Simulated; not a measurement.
# Bands, cutoff and cost in G0W0 for Ge7H (hydrogen-terminated (111) film, 14 layers)

Aim: see how the G0W0 gap of Ge7H (hydrogen-terminated (111) film, 14 layers) on PBEsol moves with empty bands and screening cutoff, and what each rung costs.

Main program and level: unnamed code; G0W0 on PBEsol, plane waves, PAW; PAW set soft_1.

### Step 1. The starting structure

The cell holds 16 atoms: 14 Ge and 2 H. Its edges and angles: a = 4.001 Å, b = 4.001 Å, c = 70.100 Å, α = 90.0°, β = 90.0°, γ = 120.0°. It derives from Ge. Vacuum lies along c.

The structure was relaxed with PBEsol (ions only). The runs that relaxed it are not among those shown. The Coulomb interaction is cut off across the vacuum.

### Step 2. 579 empty bands, screening to 41 eV

Now the one-shot GW correction: screening in the RPA, then the self-energy of the levels asked for. This step takes PAW set soft_1 files.

Contents of input.yaml:

```yaml
crystal:
  lattice:
    - [4.000810168, 0.0, 0.0]
    - [-2.000405084, 3.4648032412, 0.0]
    - [0.0, 0.0, 70.1]
  atoms:
    - { symbol: Ge, position: [0.3333333333, 0.6666666667, 0.3548034974] }
    - { symbol: Ge, position: [0.0, 0.0, 0.3659580372] }
    - { symbol: Ge, position: [0.0, 0.0, 0.4008319631] }
    - { symbol: Ge, position: [0.6666666667, 0.3333333333, 0.4125004126] }
    - { symbol: Ge, position: [0.6666666667, 0.3333333333, 0.4474867353] }
    - { symbol: Ge, position: [0.3333333333, 0.6666666667, 0.4591571003] }
    - { symbol: Ge, position: [0.3333333333, 0.6666666667, 0.4941634775] }
    - { symbol: Ge, position: [0.0, 0.0, 0.5058365225] }
    - { symbol: Ge, position: [0.0, 0.0, 0.5408428997] }
    - { symbol: Ge, position: [0.6666666667, 0.3333333333, 0.5525132647] }
    - { symbol: Ge, position: [0.6666666667, 0.3333333333, 0.5874995874] }
    - { symbol: Ge, position: [0.3333333333, 0.6666666667, 0.5991680369] }
    - { symbol: Ge, position: [0.3333333333, 0.6666666667, 0.6340419628] }
    - { symbol: Ge, position: [0.0, 0.0, 0.6451965026] }
    - { symbol: H, position: [0.3333333333, 0.6666666667, 0.3326506623] }
    - { symbol: H, position: [0.0, 0.0, 0.6673493377] }
  periodic: [true, true, false]
kpoints:
  mp_grid: { grid: [6, 6, 1] }
hamiltonian:
  xc: pbesol
  pseudopotentials: { kind: paw, paw: { folder: soft_1 }, xc_functional: pbe }
scf:
  occupations: { method: fixed }
gw:
  n_empty_bands: 579
  ecut_chi: 41
  qp_bands: [v4, c4]
  qp_kpoints: band_edges
  screening: { model: contour_deformation }
```

Launch:

```bash
$ dft run input.yaml --threads 3 --pin off --max-ram 92160MiB --backend cuda --events-out ev --progress --plain --runs-dir out --devices 1 --max-vram 13GiB
```

Numbers of over 12 decimals in the logs are rounded to 6 here.

What it wrote:

```text
GPUs: using 1 of 1 available (devices: 1).
Engine: dft, x86_64-unknown-linux-gnu
Pseudopotentials: kind: paw
Pseudopotential: Ge, paw, valence charge 14, recommended cutoff 420 eV (normal), soft_1/Ge.paw
Pseudopotential: H, paw, valence charge 1, recommended cutoff 420 eV (normal), soft_1/H.paw
Functional definition: PBEsol
  exchange = pbesol_x
  correlation = pbesol_c
device memory: the entry about to start is reckoned to put 6.5 GiB on a device that reports 46.8 GiB free (of which the cap on the GPU budget leaves the run 13.0 GiB)
GPU FFT provider: cuFFT
GPU libraries: cuBLAS 13.8.2, cuFFT 12.4.0, cuSOLVER 12.3.4
Crystal: 16 atoms, lattice volume = 971.728 Å³
Basis set: ecut = 420 eV, 19147 PW (Γ)
Bands: 119, of which v1, the nominal top of the filled ones, is band 99 counted from 1 (98 counted from 0)
Symmetry: 12 space group operations
Space group: P-3m1 (ITA 164), of the structure as read, at distance tolerance 9.9e-5 Å
k-points: 7 of 36
Non-local potential: Ge, projectors of the file, l = 0: 2, l = 1: 2, l = 2: 3, l = 3: 1
Non-local potential: H, projectors of the file, l = 0: 2, l = 1: 1
PAW form: soft (Blöchl's): semilocal exchange-correlation on the pseudo side does not see the compensation charge
PAW frozen core: Ge, regenerated for the run's functional, and the local potential with it (the file was generated under x = pbe(κ = 0.804, μ = 0.219515), c = pbe(β = 0.066725))
PAW one-centre angular grid: Ge, 590 points (default); XC on 64 Gauss nodes
PAW one-centre angular grid: H, 110 points (default); XC on 64 Gauss nodes
Initial density: superposition of atomic densities (neutral atoms: chi_scale 0, normalization atom)
Initial wavefunctions: pseudopotential atomic-orbital guess
GPU buffer pool allocated for 349920 grid points (all kernels)
GPU transforms: local potential and band sums: pruned to the plane-wave sphere, on 27×27×480
Functional: x = pbesol(κ = 0.804, μ = 0.123457), c = pbesol(β = 0.046)
iter 1 solved again at ethr=2.28e-3 eV; its pass at ethr=3.10e-3 eV (dr2=4.51e0 eV) is discarded
SCF iter   1: F=—  HF=-59580.558373 eV  |F-HF|=—  |Δ(HF+E_count)|=         —  Δρ=2.37e-2  dr2=4.46e0  ethr=2.28e-3  ⟨swp⟩=1.3  Hψ=3762  notcnv=0  defer=102
preconditioner: auto → Resta (q_TF=auto, 2.093 Å⁻¹)  ε∞=1.6  [insulator: Δε(μ)=0.318 eV  Ē_g=22.232 eV  n_scr=184 (ndim 8)  ℏωp=16.8 eV  f_vac=0.644  ε∞_Penn≈1.6  vacuum switching on, ρ_ref=3.6e-2 e/Å³]
SCF iter   2: F=—  HF=-59579.798730 eV  |F-HF|=—  |Δ(HF+E_count)|=   7.60e-1  Δρ=1.16e-2  dr2=1.07e0  ethr=2.25e-3  ⟨swp⟩=2.0  Hψ=931  notcnv=0  defer=121
SCF iter   3: F=—  HF=-59580.044224 eV  |F-HF|=—  |Δ(HF+E_count)|=   2.45e-1  Δρ=3.93e-3  dr2=6.24e0  ethr=5.41e-4  ⟨swp⟩=4.4  Hψ=1358  notcnv=0  defer=124  recentre
SCF iter   4: F=—  HF=-59579.614075 eV  |F-HF|=—  |Δ(HF+E_count)|=   4.30e-1  Δρ=1.58e-3  dr2=1.10e-1  ethr=5.41e-4  ⟨swp⟩=3.6  Hψ=1152  notcnv=0  defer=125
SCF iter   5: F=—  HF=-59579.605991 eV  |F-HF|=—  |Δ(HF+E_count)|=   8.08e-3  Δρ=9.58e-4  dr2=1.05e-2  ethr=5.56e-5  ⟨swp⟩=3.4  Hψ=1140  notcnv=0  defer=125
SCF iter   6: F=—  HF=-59579.606064 eV  |F-HF|=—  |Δ(HF+E_count)|=   7.35e-5  Δρ=4.08e-4  dr2=1.20e-3  ethr=5.30e-6  ⟨swp⟩=3.4  Hψ=986  notcnv=0  defer=125
SCF iter   7: F=—  HF=-59579.606253 eV  |F-HF|=—  |Δ(HF+E_count)|=   1.88e-4  Δρ=1.34e-4  dr2=3.18e-4  ethr=6.05e-7  ⟨swp⟩=3.0  Hψ=1182  notcnv=0  defer=124
SCF iter   8: F=—  HF=-59579.606260 eV  |F-HF|=—  |Δ(HF+E_count)|=   7.05e-6  Δρ=3.35e-5  dr2=2.89e-5  ethr=1.60e-7  ⟨swp⟩=3.0  Hψ=1337  notcnv=0  defer=122
SCF iter   9: F=—  HF=-59579.606262 eV  |F-HF|=—  |Δ(HF+E_count)|=   2.88e-6  Δρ=1.56e-5  dr2=2.16e-6  ethr=1.46e-8  ⟨swp⟩=2.1  Hψ=1061  notcnv=0  defer=121
SCF iter  10: F=—  HF=-59579.606264 eV  |F-HF|=—  |Δ(HF+E_count)|=   1.51e-6  Δρ=2.45e-6  dr2=4.29e-7  ethr=1.09e-9  ⟨swp⟩=3.4  Hψ=1500  notcnv=0  defer=121
SCF iter  11: F=—  HF=-59579.606264 eV  |F-HF|=—  |Δ(HF+E_count)|=   9.18e-9  Δρ=1.05e-6  dr2=1.20e-7  ethr=5.05e-11  ⟨swp⟩=18.3  Hψ=3980  notcnv=0
SCF iter  12: F=-59579.606264 eV  HF=-59579.606264 eV  |F-HF|=3.04e-9  |Δ(HF+E_count)|=   1.90e-8  Δρ=3.08e-7  dr2=3.50e-9  ethr=5.05e-11  ⟨swp⟩=2.0  Hψ=1554  notcnv=0
SCF 1 converged in 12 iterations: F = -59579.606264 eV  dr2 = 3.50e-9
  greatest PAW one-centre occupation: 0.998 electrons in one spin orbital (limit 2), on the Ge atom at site 13 (counted from 0), in its partial waves of l = 2
device memory: the entry about to start is reckoned to put 7.3 GiB (of the 7.6 GiB reckoned in all, the device holds 0.4 GiB already) on a device that reports 48.9 GiB free (of which the cap on the GPU budget leaves the run 12.6 GiB)
NSCF: frozen V_eff on 7 k-points
the band table was solved once the SCF had ended and its energy, with any forces and stress, was formed, with the checks that follow a solve (3756 applications of the Hamiltonian). They found nothing against the state; the energy, forces and stress were not computed again (output.eigenvalues in the input reference)
device memory: the entry about to start is reckoned to put 10.8 GiB on a device that reports 45.3 GiB free (of which the cap on the GPU budget leaves the run 13.0 GiB)
NSCF: frozen V_eff on 7 k-points
G₀W₀ screening: q 1/7
[... further progress lines ...]
SCF converged after 12 iterations
Free energy (F): -59579.606264 eV
Harris-Foulkes:  -59579.606264 eV  (|F-HF|=3.04e-9)
Internal energy: -59579.606264 eV  (E = F + TS)
E sigma→0 (E₀):  -59579.606264 eV
Fermi energy:    -4.228924 eV
--- Per-component energies (eV) ---
  E_band       = -4605.968919
  E_kinetic    = 1326.198062
  E_local      = -2558379.480388  (includes V_loc(G=0)·N_el)
  E_nonlocal   = 3076.814094
  E_hartree    = 1277198.539708
  E_xc         = -1011.279473
  E_vxc        = -933.156062  (∫ρ·V_xc dr)
  E_paw        = -27619.457237  (= ΣΔE_a)
  E_vpaw       = -4093.484781  (= ΣTr[D̂ρ^β])
  E_aug_tail   = -0.001516  (compensation charges beyond the density's cutoff)
  E_ewald      = 1245816.209358
  E_core_change = 12.851129  (= ΣΔE_core)
  E_smearing   = -0.000000  (= −TS)
  E_closure    = 0.000000  (closes the sum)
  Σ components = -59579.606264   (vs F -59579.606264, Δ=0.00e0)
--- Band table (eV; the first three rows and the last of 7) ---
  k-point 0: bands = [... 95 lower, -4.4410, -4.4410, -4.2289, -4.2289, -4.0004, -3.9099, -3.8151, -3.7306, ... 16 higher]
  k-point 1: bands = [... 95 lower, -5.1989, -4.9460, -4.8927, -4.6671, -2.9731, -2.5807, -2.5672, -2.4940, ... 16 higher]
  k-point 2: bands = [... 95 lower, -5.9166, -5.6098, -5.5970, -5.3637, -3.4987, -3.4203, -3.1801, -2.9913, ... 16 higher]
  k-point 6: bands = [... 95 lower, -6.8828, -6.6078, -6.6078, -6.6010, -2.5472, -2.5124, -2.5124, -1.8927, ... 16 higher]
  ° read free of the cell's end (the report's vacuum.weakly_bound_levels)
--- G₀W₀: contour deformation, 8 samples at zero and on the imaginary axis and 2 off it, 36 q-points, 579 empty bands' worth ---
  eigenvalues of the whole cell's RPA ε∞ on this k-mesh (on a slab, of 1 + 4πα/V) = 1.3171, 26.6312, 26.6312; static W/v taken at q = 0 is 0.106871
  bands read: the sum over 678 bands ends inside a degenerate multiplet in 1 slot, whose members it reads at an even weight; the widest, k=6: bands 678 to 679 (counted from 1) at 1/2 each
  gw.qp_kpoints: band_edges: 5 of 7 stored k-points solved, in 1 pass; an edge of the gap read off the rows below is read off those points alone
    valence top: of the k-points left out ik 4 came nearest to being solved in a further pass, in band 99 (counted from 1, as in the quasiparticle table): it holds the edge there only if its correction is more favourable than any solved in that band by at least 0.861 eV; those differ by 0.147 eV
    conduction bottom: of the k-points left out ik 5 came nearest to being solved in a further pass, in band 100 (counted from 1, as in the quasiparticle table): it holds the edge there only if its correction is more favourable than any solved in that band by at least 0.645 eV; those differ by 0.420 eV
  `?` marks the rows in doubt; gw_qp.tsv's column doubts and the gw_qp event give each row's grounds
    ik  band        ε_KS         Σx   Σc(E_QP)       V_xc       Z   E_QP_lin       E_QP  E_QP is
     0    96     -4.4410   -15.2318     1.1123   -14.2558  0.7061    -4.3068    -4.3046  root
     0    97     -4.4410   -15.2318     1.1123   -14.2558  0.7061    -4.3068    -4.3046  root
     0    98     -4.2289   -15.2986     1.0439   -14.4210  0.7189    -4.0651    -4.0626  root
     0    99     -4.2289   -15.2986     1.0439   -14.4210  0.7189    -4.0651    -4.0626  root
     0   100     -4.0004   -10.2166    -3.0166   -13.9802  0.7197    -3.3948    -3.2535  root ?
     0   101     -3.9099   -10.1892    -3.0176   -13.9646  0.7132    -3.2992    -3.1521  root ?
     0   102     -3.8151   -11.9629    -2.7611   -15.5898  0.7157    -3.0710    -2.9492  root ?
     0   103     -3.7306   -10.8591    -2.9387   -14.5946  0.7068    -3.0792    -2.9338  root ?
     1    96     -5.1989   -15.0623     1.3760   -13.7692  0.7886    -5.1041    -5.1160  root
     1    97     -4.9460   -14.6864     1.0397   -13.8343  0.7176    -4.7614    -4.7585  root
     1    98     -4.8927   -15.1190     1.2517   -13.9749  0.7018    -4.7866    -4.7851  root
     1    99     -4.6671   -15.1812     1.1700   -14.1499  0.7158    -4.5301    -4.5283  root
     1   100     -2.9731   -10.4199    -3.0521   -14.2157  0.7194    -2.3595    -2.2294  root ?
     1   101     -2.5807    -8.1122    -3.5135   -11.9574  0.7095    -2.2312    -2.2490  root
     1   102     -2.5672    -9.0366    -3.6004   -13.0749  0.7083    -2.0784    -2.1293  root ?
     1   103     -2.4940    -8.9521    -3.5959   -12.9688  0.7158    -2.0129    -2.0732  root ?
     2    96     -5.9166   -15.0352     1.6895   -13.3815  0.8409    -5.8725    -5.8807  root ?
     2    97     -5.6098   -14.7664     1.3479   -13.5493  0.7104    -5.4805    -5.4790  root
     2    98     -5.5970   -15.0816     1.5510   -13.5889  0.6953    -5.5388    -5.5386  root
     2    99     -5.3637   -15.1315     1.4591   -13.7625  0.7098    -5.2745    -5.2737  root
     2   100     -3.4987    -9.8700    -3.1709   -13.4898  0.7225    -2.9916    -3.0498  root ?
     2   101     -3.4203    -8.0407    -3.3439   -11.6679  0.7229    -3.1234    -3.1369  root
     2   102     -3.1801    -7.6727    -3.4888   -11.4427  0.7065    -2.8877    -2.8988  root
     2   103     -2.9913    -7.9150    -3.5147   -11.7635  0.7474    -2.6212    -2.6575  root
     3    96     -6.2008   -15.0492     1.8188   -13.2499  0.8255    -6.1777    -6.1812  root ?
     3    97     -5.8827   -14.8453     1.5030   -13.4518  0.7080    -5.7743    -5.7732  root
     3    98     -5.8792   -15.0927     1.6777   -13.4557  0.6925    -5.8385    -5.8385  root
     3    99     -5.6449   -15.1394     1.5840   -13.6274  0.7074    -5.5735    -5.5729  root
     3   100     -3.7042   -10.2310    -3.0890   -13.7788  0.7233    -3.1825    -3.2455  root ?
     3   101     -3.4492    -7.4771    -3.4959   -11.2211  0.7199    -3.1912    -3.2012  root
     3   102     -3.3498    -7.6118    -3.4695   -11.3482  0.7143    -3.0748    -3.0828  root
     3   103     -3.1914    -7.4255    -3.5061   -11.1791  0.7248    -2.9322    -2.9438  root
     6    96     -6.8828   -14.6181     1.9554   -12.6470  0.6780    -6.8984    -6.8985  root
     6    97     -6.6078   -14.8148     1.8887   -12.9351  0.6952    -6.5988    -6.5987  root
     6    98     -6.6078   -14.8148     1.8887   -12.9351  0.6952    -6.5988    -6.5987  root
     6    99     -6.6010   -14.7789     1.8621   -12.9363  0.6966    -6.5814    -6.5814  root
     6   100     -2.5472    -7.8387    -3.6416   -11.8077  0.7211    -2.2011    -2.2198  root
     6   101     -2.5124    -7.8564    -3.6438   -11.8277  0.7206    -2.1665    -2.1849  root
     6   102     -2.5124    -7.8564    -3.6438   -11.8277  0.7206    -2.1665    -2.1849  root
     6   103     -1.8927    -7.7757    -3.8268   -11.9902  0.7770    -1.4291    -1.5050  root
```

Run time: 88 s. Hardware: 1 × NVIDIA H100 80GB HBM3 (shared by 6 runs) with 3 threads of AMD EPYC 7R13 (Zen 3), shared host; peak memory 3.7 GiB.

Numbers from this step:

```yaml
bands_summed: 678
plane_waves_in_the_screening_matrix: 565
q_points_in_the_mesh: 36
g0w0_gap_on_the_mesh: 0.8091 eV
k_of_the_valence_top: 0, 0, 0
k_of_the_conduction_bottom: 0, 0, 0
starting_gap_on_the_mesh: 0.2285 eV
z_at_the_valence_top: 0.7189
z_at_the_conduction_bottom: 0.7197
least_direct_g0w0_gap_on_the_computed_points: 0.8091 eV
```

The gap on the mesh goes from 0.23 eV to 0.81 eV, a correction of +0.58 eV. The program marks an edge row as in doubt. Between the two edge states, bare exchange in place of the xc potential would open the gap by 4.64 eV, and correlation takes back 4.06 eV.

### Step 3. 1433 empty bands, screening to 75 eV

Another rung: the empty bands reach about as high as the screening cutoff, so the two stay in balance.

Edit input.yaml of step 2 so:

```diff
@@ -30,5 +30,6 @@
   occupations: { method: fixed }
+  convergence: { dr2_threshold: 1.0e-10 }
 gw:
-  n_empty_bands: 579
-  ecut_chi: 41
+  n_empty_bands: 1433
+  ecut_chi: 75.0
   qp_bands: [v4, c4]
```

What it wrote:

```text
GPUs: using 1 of 1 available (devices: 1).
[...]
GPU FFT provider: cuFFT
GPU libraries: cuBLAS 13.8.2, cuFFT 12.4.0, cuSOLVER 12.3.4
Crystal: 16 atoms, lattice volume = 971.728 Å³
Basis set: ecut = 420 eV, 19147 PW (Γ)
Bands: 119, of which v1, the nominal top of the filled ones, is band 99 counted from 1 (98 counted from 0)
[... 1 set-up line left out ...]
[...]
k-points: 7 of 36
[...]
GPU buffer pool allocated for 349920 grid points (all kernels)
[...]
SCF iter  15: F=-59579.606264 eV  HF=-59579.606264 eV  |F-HF|=1.16e-9  |Δ(HF+E_count)|=  3.64e-11  Δρ=1.99e-8  dr2=6.94e-12  ethr=1.00e-12  ⟨swp⟩=17.6  Hψ=3788  notcnv=0
SCF 1 converged in 15 iterations: F = -59579.606264 eV  dr2 = 6.94e-12
[...]
NSCF: frozen V_eff on 7 k-points
[...]
G₀W₀ screening: q 1/7
[... further progress lines ...]
SCF converged after 15 iterations
Free energy (F): -59579.606264 eV
[...]
Internal energy: -59579.606264 eV  (E = F + TS)
E sigma→0 (E₀):  -59579.606264 eV
Fermi energy:    -4.228960 eV
[...]
--- Band table (eV; the first three rows and the last of 7) ---
  k-point 0: bands = [... 95 lower, -4.4410, -4.4410, -4.2290, -4.2290, -4.0005, -3.9100, -3.8151, -3.7306, ... 16 higher]
  k-point 1: bands = [... 95 lower, -5.1989, -4.9460, -4.8927, -4.6671, -2.9731, -2.5807, -2.5672, -2.4941, ... 16 higher]
  k-point 2: bands = [... 95 lower, -5.9166, -5.6099, -5.5970, -5.3638, -3.4987, -3.4203, -3.1801, -2.9913, ... 16 higher]
  k-point 6: bands = [... 95 lower, -6.8829, -6.6079, -6.6079, -6.6010, -2.5473, -2.5125, -2.5125, -1.8927, ... 16 higher]
  ° read free of the cell's end (the report's vacuum.weakly_bound_levels)
[...]
0    96     -4.4410   -15.2318     0.7910   -14.2558  0.7014    -4.6324    -4.6259  root
     0    97     -4.4410   -15.2318     0.7910   -14.2558  0.7014    -4.6324    -4.6259  root
     0    98     -4.2290   -15.2986     0.7076   -14.4210  0.7140    -4.4027    -4.3989  root
     0    99     -4.2290   -15.2986     0.7076   -14.4210  0.7140    -4.4027    -4.3989  root
     0   100     -4.0005   -10.2166    -3.4422   -13.9801  0.7168    -3.6597    -3.6790  root
     0   101     -3.9100   -10.1892    -3.4519   -13.9646  0.7104    -3.5623    -3.5864  root
     0   102     -3.8151   -11.9630    -3.2476   -15.5899  0.7121    -3.4037    -3.4358  root
     0   103     -3.7306   -10.8591    -3.3845   -14.5946  0.7035    -3.3691    -3.3795  root
[...]
6   100     -2.5473    -7.8387    -3.8165   -11.8077  0.7193    -2.3918    -2.3948  root
     6   101     -2.5125    -7.8564    -3.8195   -11.8277  0.7186    -2.3577    -2.3607  root
     6   102     -2.5125    -7.8564    -3.8195   -11.8277  0.7186    -2.3577    -2.3607  root
     6   103     -1.8927    -7.7757    -4.0052   -11.9903  0.7738    -1.6505    -1.6833  root
```

Elapsed: 2.3 min, on 1 × NVIDIA H100 80GB HBM3 (shared by 6 runs) with 3 threads; peak memory 8 GiB; 3.4 min of CPU time.

This step gave:

```
bands summed                                 : 1532
plane waves in the screening matrix          : 1401
q-points in the mesh                         : 36
G0W0 gap on the mesh                         : 0.7198 eV
k of the valence top                         : 0, 0, 0
k of the conduction bottom                   : 0, 0, 0
starting gap on the mesh                     : 0.2285 eV
Z at the valence top                         : 0.7140
Z at the conduction bottom                   : 0.7168
least direct G0W0 gap on the computed points : 0.7198 eV
```

Against the run with 6×6×1 mesh, 579 empty bands, screening to 41 eV, PAW set soft_1 files, the gap moves by −0.09 eV.

### Step 4. The runs together

Times are wall times on 1 × NVIDIA H100 80GB HBM3 (shared by 6 runs) with 3 threads of AMD EPYC 7R13 (Zen 3), shared host, good to a factor of about two.

```csv
mesh,files,frequency,bands summed,cutoff (eV),start (eV),G0W0 (eV),time,host memory (GiB)
6×6×1,PAW set soft_1,contour deformation,678,41,0.228,0.809,88 s,3.7
6×6×1,PAW set soft_1,contour deformation,1532,75,0.228,0.720,2.3 min,8.0
```

How the two edges are built up, in eV (the quasiparticle level is the starting level plus Σx plus Σc less Vxc):

```csv
run,edge,start,Σx,Σc,Vxc,Z,QP
678 bands,valence top,-4.23,-15.30,1.04,-14.42,0.72,-4.06
678 bands,conduction bottom,-4.00,-10.22,-3.02,-13.98,0.72,-3.25
1532 bands,valence top,-4.23,-15.30,0.71,-14.42,0.71,-4.40
1532 bands,conduction bottom,-4.00,-10.22,-3.44,-13.98,0.72,-3.68
```

### Step 5. Summary of results

| Property | Result |
| --- | --- |
| 678 bands, 41 eV | 0.809 eV |
| 1532 bands, 75 eV | 0.720 eV |
| mesh and start | 6×6×1, PBEsol |

What this shows: From 678 to 1532 bands the gap moves by −0.09 eV. Σc changes by −0.34 eV at the valence top and −0.43 eV at the conduction bottom, so the levels themselves move more than the gap between them. In a film the band edges may be surface states, so its gap need not approach the bulk's. At these cutoffs the gaps of films stand short of the band limit, often by tenths of an eV, while the trend with thickness is less touched. The mesh in the plane is coarse for a sheet; gap and any exciton binding can still move on denser ones. The many-body steps are scalar-relativistic: spin-orbit coupling is not in them.

[Paths, hosts, dates, memory and timing lines, banners, echoed tables and standing remarks are left out of the program output.]

[Logs are printed without paths, hosts, clocks, repeated set-up lines and the standing remarks that a program may print on its own settings, such as how far it seeks lower states.]

[Runs of the session that timed out or met a known fault of the program may be left out.]

[Cells called generated may have been cut or substituted from an entry of the Crystallography Open Database or the Materials Project.]

[Hosts, paths, dates, database ids (printed as entryN), source tags and the programs' standing remarks are cut or masked in the printed files.]
